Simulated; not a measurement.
## Ru(0001) with 2 layers of random Ru-Pt, 2x2: scattering by chemical disorder

How strongly does chemical disorder scatter in Ru(0001) with 2 layers of random Ru-Pt, 2x2?

Method: plane-wave DFT, PBE, PAW files; ballistic transport by layer matching (Landauer), zero bias; PAW set soft_1.

This is a report of a sequence of runs, with most program output left out.

**1. Set-up**

The cell holds 48 atoms: 46 Ru and 2 Pt. Its edges and angles: a = 5.412 Å, b = 5.412 Å, c = 25.691 Å, α = 90.0°, β = 90.0°, γ = 120.0°. It derives from Ru. Regions: lead, 40 atoms (40 Ru); scattering region, 8 atoms (6 Ru and 2 Pt). The structure is stacked along c, and the current runs across the ab planes.

**2. With 2 alloy layers**

In 2 layers a share of 0.25 of the sites is given to Pt at random. The layers about the cell's end stay perfect and serve as the lead. Energies from -0.05 to 0.05 eV in steps of 0.05 eV are too few for the program's thermal sum, so it prints no conductance; for a metal the transmission near the Fermi level serves, at a fraction of the cost.

File input.yaml:

```yaml
crystal:
  lattice:
    - [5.4116, 0.0, 0.0]
    - [-2.7058, 4.6865830751, 0.0]
    - [0.0, 0.0, 25.6914]
  atoms:
    - { symbol: Ru, position: [0.1666666667, 0.3333333333, 0.0416666667] }
    - { symbol: Ru, position: [0.1666666667, 0.8333333333, 0.0416666667] }
    - { symbol: Ru, position: [0.6666666667, 0.3333333333, 0.0416666667] }
    - { symbol: Ru, position: [0.6666666667, 0.8333333333, 0.0416666667] }
    - { symbol: Ru, position: [0.3333333333, 0.1666666667, 0.125] }
    - { symbol: Ru, position: [0.3333333333, 0.6666666667, 0.125] }
    - { symbol: Ru, position: [0.8333333333, 0.1666666667, 0.125] }
    - { symbol: Ru, position: [0.8333333333, 0.6666666667, 0.125] }
[... 36 atom lines left out ...]
    - { symbol: Ru, position: [0.3333333333, 0.1666666667, 0.9583333333] }
    - { symbol: Ru, position: [0.3333333333, 0.6666666667, 0.9583333333] }
    - { symbol: Ru, position: [0.8333333333, 0.1666666667, 0.9583333333] }
    - { symbol: Ru, position: [0.8333333333, 0.6666666667, 0.9583333333] }
kpoints:
  mp_grid: { grid: [5, 5, 1] }
hamiltonian:
  xc: pbe
  pseudopotentials: { kind: paw, paw: { folder: soft_1 } }
scf:
  occupations: { method: fermi_dirac, width: 0.1 }
output:
  transmission:
    leads: [[0, 8]]
    kmesh: [10, 10]
    e_range: [-0.05, 0.05]
    de: 0.05
  write_potential: true
  write_density: true
  volumetric_format: npy
```

Run with:

```bash
> dft run input.yaml --threads 4 --pin off --max-ram 15360MiB --backend cpu --events-out ev --progress --plain --runs-dir out
```

The job ended after 7.5 min (4 threads of Arm Neoverse V1, shared host; peak memory 6 GiB).

This step gave:

```yaml
free_energy: -295470.9064 eV
energy_at_zero_smearing: -295470.1529 eV
fermi_energy: 23.51 eV
cell_area: 25.36 Å²
transmission_per_spin_nearest_the_fermi_level: 4.052
open_channels_per_spin_nearest_the_fermi_level: 5.28
step_of_the_lead_s_potential: 6.5 meV
```

Per spin. Transmission, zone mean against energy, zero at the Fermi level:

| energy (eV) | transmission, zone mean |
| --- | --- |
| -0.0500 | 3.99 |
| 0.0000 | 4.05 |
| 0.0500 | 4.24 |

Per spin. Open channels, zone mean, lead against energy, zero at the Fermi level:

```csv
energy (eV),"open channels, zone mean, lead"
-0.0500,5.16
0.0000,5.28
0.0500,5.88
```

Transmission over k1 and k2. At 0.0000 eV from the Fermi level.

Ten even steps from '0' (1.5) to '9' (10.9):
```
2221222000
1123321100
1133633111
2135885312
3223898322
2213588531
1111336331
1001123321
2000222122
3111131111
```
Columns: k1 (b1) from -0.5 to 0.4; rows upwards: k2 (b2) from -0.5 to 0.4.

Open channels over k1 and k2. At 0.0000 eV from the Fermi level.

Values, 10 rows by 10 columns:
```
 4.0  6.0  5.0  5.0  5.0  6.0  4.0  3.0  2.0  3.0
 3.0  5.0  5.0  5.0  5.0  5.0  5.0  3.0  2.0  2.0
 3.0  5.0  5.0  7.0  9.0  7.0  5.0  5.0  3.0  3.0
 4.0  5.0  5.0  9.0 12.0 12.0  9.0  5.0  5.0  4.0
 6.0  6.0  5.0  7.0 12.0 12.0 12.0  7.0  5.0  6.0
 4.0  4.0  5.0  5.0  9.0 12.0 12.0  9.0  5.0  5.0
 3.0  3.0  3.0  5.0  5.0  7.0  9.0  7.0  5.0  5.0
 3.0  2.0  2.0  3.0  5.0  5.0  5.0  5.0  5.0  5.0
 4.0  3.0  2.0  3.0  4.0  6.0  5.0  5.0  5.0  6.0
 6.0  4.0  3.0  3.0  4.0  6.0  4.0  3.0  3.0  4.0
```
Columns: k1 (b1) from -0.5 to 0.4; rows upwards: k2 (b2) from -0.5 to 0.4.

Over the solved energies the transmission per spin lies between 3.99 and 4.24, out of 5.44 channels of the lead on average (up to 5.88).

**3. With 6 alloy layers**

In 6 layers a share of 0.25 of the sites is given to Pt at random. A fresh draw is used; the growth of the resistance with length is what counts.

System of this step: Ru(0001) with 6 layers of random Ru-Pt, 2x2. The cell holds 64 atoms: 58 Ru and 6 Pt. Its edges and angles: a = 5.412 Å, b = 5.412 Å, c = 34.255 Å, α = 90.0°, β = 90.0°, γ = 120.0°. It derives from Ru. Regions: lead, 40 atoms (40 Ru); scattering region, 24 atoms (18 Ru and 6 Pt). The structure is stacked along c, and the current runs across the ab planes.

File input.yaml:

```yaml
crystal:
  lattice:
    - [5.4116, 0.0, 0.0]
    - [-2.7058, 4.6865830751, 0.0]
    - [0.0, 0.0, 34.2552]
  atoms:
    - { symbol: Ru, position: [0.1666666667, 0.3333333333, 0.03125] }
    - { symbol: Ru, position: [0.1666666667, 0.8333333333, 0.03125] }
    - { symbol: Ru, position: [0.6666666667, 0.3333333333, 0.03125] }
    - { symbol: Ru, position: [0.6666666667, 0.8333333333, 0.03125] }
    - { symbol: Ru, position: [0.3333333333, 0.1666666667, 0.09375] }
    - { symbol: Ru, position: [0.3333333333, 0.6666666667, 0.09375] }
    - { symbol: Ru, position: [0.8333333333, 0.1666666667, 0.09375] }
    - { symbol: Ru, position: [0.8333333333, 0.6666666667, 0.09375] }
[... 52 atom lines left out ...]
    - { symbol: Ru, position: [0.3333333333, 0.1666666667, 0.96875] }
    - { symbol: Ru, position: [0.3333333333, 0.6666666667, 0.96875] }
    - { symbol: Ru, position: [0.8333333333, 0.1666666667, 0.96875] }
    - { symbol: Ru, position: [0.8333333333, 0.6666666667, 0.96875] }
kpoints:
  mp_grid: { grid: [5, 5, 1] }
hamiltonian:
  xc: pbe
  pseudopotentials: { kind: paw, paw: { folder: soft_1 } }
scf:
  occupations: { method: fermi_dirac, width: 0.1 }
output:
  transmission:
    leads: [[0, 8]]
    kmesh: [10, 10]
    e_range: [-0.05, 0.05]
    de: 0.05
  write_potential: true
  write_density: true
  volumetric_format: npy
```

The job ended after 12 min (4 threads; peak memory 9.2 GiB).

This step gave:

```yaml
free_energy: -416113.5417 eV
energy_at_zero_smearing: -416112.4857 eV
fermi_energy: 23.75 eV
transmission_per_spin_nearest_the_fermi_level: 3.029
step_of_the_lead_s_potential: 8.5 meV
```

Per spin. The transmission, zone mean by energy, zero at the Fermi level:

```
energy (eV)  transmission, zone mean
    -0.0500                     3.07
     0.0000                     3.03
     0.0500                     3.35
```

Over the solved energies the transmission per spin lies between 3.03 and 3.35, out of 5.48 channels of the lead on average (up to 6).

**4. With 10 alloy layers**

In 10 layers a share of 0.25 of the sites is given to Pt at random. A fresh draw is used; the growth of the resistance with length is what counts.

System of this step: Ru(0001) with 10 layers of random Ru-Pt, 2x2. The cell holds 80 atoms: 70 Ru and 10 Pt. Its edges and angles: a = 5.412 Å, b = 5.412 Å, c = 42.819 Å, α = 90.0°, β = 90.0°, γ = 120.0°. It derives from Ru. Regions: lead, 40 atoms (40 Ru); scattering region, 40 atoms (30 Ru and 10 Pt). The structure is stacked along c, and the current runs across the ab planes.

File input.yaml:

```yaml
crystal:
  lattice:
    - [5.4116, 0.0, 0.0]
    - [-2.7058, 4.6865830751, 0.0]
    - [0.0, 0.0, 42.819]
  atoms:
    - { symbol: Ru, position: [0.1666666667, 0.3333333333, 0.025] }
    - { symbol: Ru, position: [0.1666666667, 0.8333333333, 0.025] }
    - { symbol: Ru, position: [0.6666666667, 0.3333333333, 0.025] }
    - { symbol: Ru, position: [0.6666666667, 0.8333333333, 0.025] }
    - { symbol: Ru, position: [0.3333333333, 0.1666666667, 0.075] }
    - { symbol: Ru, position: [0.3333333333, 0.6666666667, 0.075] }
    - { symbol: Ru, position: [0.8333333333, 0.1666666667, 0.075] }
    - { symbol: Ru, position: [0.8333333333, 0.6666666667, 0.075] }
[... 68 atom lines left out ...]
    - { symbol: Ru, position: [0.3333333333, 0.1666666667, 0.975] }
    - { symbol: Ru, position: [0.3333333333, 0.6666666667, 0.975] }
    - { symbol: Ru, position: [0.8333333333, 0.1666666667, 0.975] }
    - { symbol: Ru, position: [0.8333333333, 0.6666666667, 0.975] }
kpoints:
  mp_grid: { grid: [5, 5, 1] }
hamiltonian:
  xc: pbe
  pseudopotentials: { kind: paw, paw: { folder: soft_1 } }
scf:
  occupations: { method: fermi_dirac, width: 0.1 }
output:
  transmission:
    leads: [[0, 8]]
    kmesh: [10, 10]
    e_range: [-0.05, 0.05]
    de: 0.05
  write_potential: true
  write_density: true
  volumetric_format: npy
```

Wall time 30 min (4 threads); peak memory 8.6 GiB; 1.9 h of CPU time.

This step gave:

```yaml
free_energy: -536756.3836 eV
energy_at_zero_smearing: -536755.1011 eV
fermi_energy: 23.88 eV
transmission_per_spin_nearest_the_fermi_level: 2.489
step_of_the_lead_s_potential: 6.8 meV
```

Per spin. Table of transmission, zone mean by energy, zero at the Fermi level:

```csv
energy (eV),"transmission, zone mean"
-0.0500,2.58
0.0000,2.49
0.0500,2.63
```

Over the solved energies the transmission per spin lies between 2.49 and 2.63, out of 5.48 channels of the lead on average (up to 6).

**5. The fit**

This step: plane-wave DFT, PBE, PAW files; ballistic transport by layer matching (Landauer), zero bias; residual resistivity from the slope of the area resistance, atoms on the host's lattice; PAW set soft_1.

This step gave:

```
resistivity           : 28.05 µΩ cm
intercept             : 0.07887 fΩ m²
scatter about the fit : 0.001811 fΩ m²
```

Resistance, by row:

| run | length (Å) | T | channels N | RA (fΩ m²) |
| --- | --- | --- | --- | --- |
| n2 | 4.282 | 4.095 | 5.44 | 0.1977 |
| n6 | 12.85 | 3.15 | 5.48 | 0.4417 |
| n10 | 21.41 | 2.567 | 5.48 | 0.6781 |

The area resistance by length of the alloy:

| length of the alloy (Å) | area resistance (fΩ m²) |
| --- | --- |
| 4.28 | 0.198 |
| 12.85 | 0.442 |
| 21.41 | 0.678 |

The area resistance goes from 0.20 to 0.68 fΩ m² between 4.3 and 21.4 Å, a slope of 28 µΩ cm.

By hand from the end points: (0.6781 − 0.1977) fΩ m² / (21.41 − 4.28) Å = 28 µΩ cm, since 1 fΩ m² per Å is 1000 µΩ cm.

**6. What came out**

| Item | Value |
| --- | --- |
| resistivity from the slope | 28.0 µΩ cm |
| area resistance over 4.28 Å | 0.198 fΩ m² |
| area resistance over 12.8 Å | 0.442 fΩ m² |
| area resistance over 21.4 Å | 0.678 fΩ m² |

The slope gives 28 µΩ cm. The points scatter by 0.0018 fΩ m² about the line, with one random draw a length in a 2x2 cell, so the slope is a rough value. Read with a model of isotropic scattering on a spherical Fermi surface and the lead's 1.7×10¹⁵ S/m², this slope means a mean free path near 17 Å; over these lengths the model's slope is 1.04 times its bulk resistivity, which would be 27 µΩ cm. The draw over the shortest length came out nearly ordered, with 8 symmetry operations, so that point is a poor sample of a random alloy. The atoms sit on the host's lattice, so scattering by size misfit is left out. Spin-orbit coupling is left out, which matters for Pt.

[Logs are printed without paths, hosts, clocks, repeated set-up lines and the standing remarks that a program may print on its own settings, such as how far it seeks lower states.]

[Hosts, paths, dates, database ids (printed as entryN), source tags and the programs' standing remarks are cut or masked in the printed files.]
